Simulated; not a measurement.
## CsSnBr3 (model cell, started as cubic perovskite with Sn in the octahedra), mode at q = (-0.5, -0.5, -0.5) of 28.7i cm⁻¹, pattern of space group no. 74: energy from the parent against largest atomic shift, fitted and tested on a withheld row

System: CsSnBr3 (model cell, started as cubic perovskite with Sn in the octahedra), mode at q = (-0.5, -0.5, -0.5) of 28.7i cm⁻¹, pattern of space group no. 74, 2 Cs, 2 Sn and 6 Br in the cell. Cell as run: a = 8.011, b = 8.011, c = 8.011 Å, angles 90.0, 60.0, 60.0°, 10 atoms. From the study “What CsSnBr3 (model cell, started as cubic perovskite with Sn in the octahedra) distorts into”.

Method: DFT LDA, scalar-relativistic, plane waves, PAW; PAW set soft_1. Settings shared by all rows: cutoff 420 eV, 6×6×6 k-mesh. Of the 4 patterns followed to their end from this parent, this one ends 1.47 meV/atom above the lowest, P4/mbm. Another end point lies within 1 meV/atom; how such a difference moves with mesh and cutoff was not tested. Each path keeps the symmetry of its pattern, so a lower phase may lie along a pattern not tried. An optical mode within 15 cm⁻¹ of zero is at the mercy of small errors in the force constants, and even its sign is uncertain. Spin-orbit coupling is left out, which can matter for the heavy elements here.

Results; the value marked ? is withheld:

```
largest atomic shift (Å)  energy from the parent (meV/atom)
                       0                              0.000
                    0.04                             -0.071
                    0.08                             -0.282
                    0.14                             -0.839
                    0.22                             -1.950
                    0.32                             -3.634
                    0.45                             -5.356
                     0.6                                  ?
```

**Question.** What energy from the parent should the row at largest atomic shift = 0.6 Å hold? Fit a suitable law to the other rows.

**Law.** Measured from the parent, where it is zero, the energy is expanded in even powers of the amplitude, as for a mode whose two signs are alike. In symbols, E = c2 u² + c4 u⁴ + c6 u⁶, with energy from the parent in meV/atom.

**Fit.** Least squares on 6 rows gives c2 = -44.5418, c4 = 87.4558 and c6 = 9.32984.

```
largest atomic shift (Å)  computed      fit  computed − fit
                    0.04    -0.071  -0.0710          0.0000
                    0.08    -0.282  -0.2815         -0.0005
                    0.14    -0.839  -0.8394          0.0004
                    0.22    -1.950  -1.9499         -0.0001
                    0.32    -3.634  -3.6340          0.0000
                    0.45    -5.356  -5.3560          0.0000
```

The quadratic term is negative, so the parent is unstable along this mode; the fit's minimum lies at u = 0.495 Å, 5.53 meV/atom down.

**Prediction.** At largest atomic shift = 0.6 Å the law predicts -4.2655 meV/atom. The computed value is -4.217 meV/atom, 0.0485 above the prediction (1.1 % of it). The row lies beyond the fitted rows, so this is an extrapolation. The miss is 190 times the rms residual of the fit, 0.0003.

Wall times in the study that this comes from, which may hold more runs than are used here (LDA, CsSnBr3, cutoff 420 eV), all on 4 threads of Intel Xeon Platinum 8488C (Sapphire Rapids), shared host:

| run | atoms | k-mesh | q-mesh | runs | wall time |
| --- | --- | --- | --- | --- | --- |
| SCF | 5 | 4×4×4 | – | 1 | 1.8 s |
| cell relaxation | 5 | 6×6×6 | – | 3 | 2.5 to 6.6 s each |
| DFPT phonons | 5 | 6×6×6 | – | 1 | 25 s |
| DFPT phonons | 5 | 6×6×6 | 2×2×2 | 1 | 2 min |
| SCF | 10 | 6×6×6 | – | 32 | 3.8 to 12 s each |
| cell relaxation | 10 | 6×6×6 | – | 6 | 15 to 80 s each |
| DFPT phonons | 10 | 6×6×6 | – | 3 | 4 to 8.2 min each |

[Logs are printed without paths, hosts, clocks, repeated set-up lines and the standing remarks that a program may print on its own settings, such as how far it seeks lower states.]

[Hosts, paths, dates, database ids (printed as entryN), source tags and the programs' standing remarks are cut or masked in the printed files.]
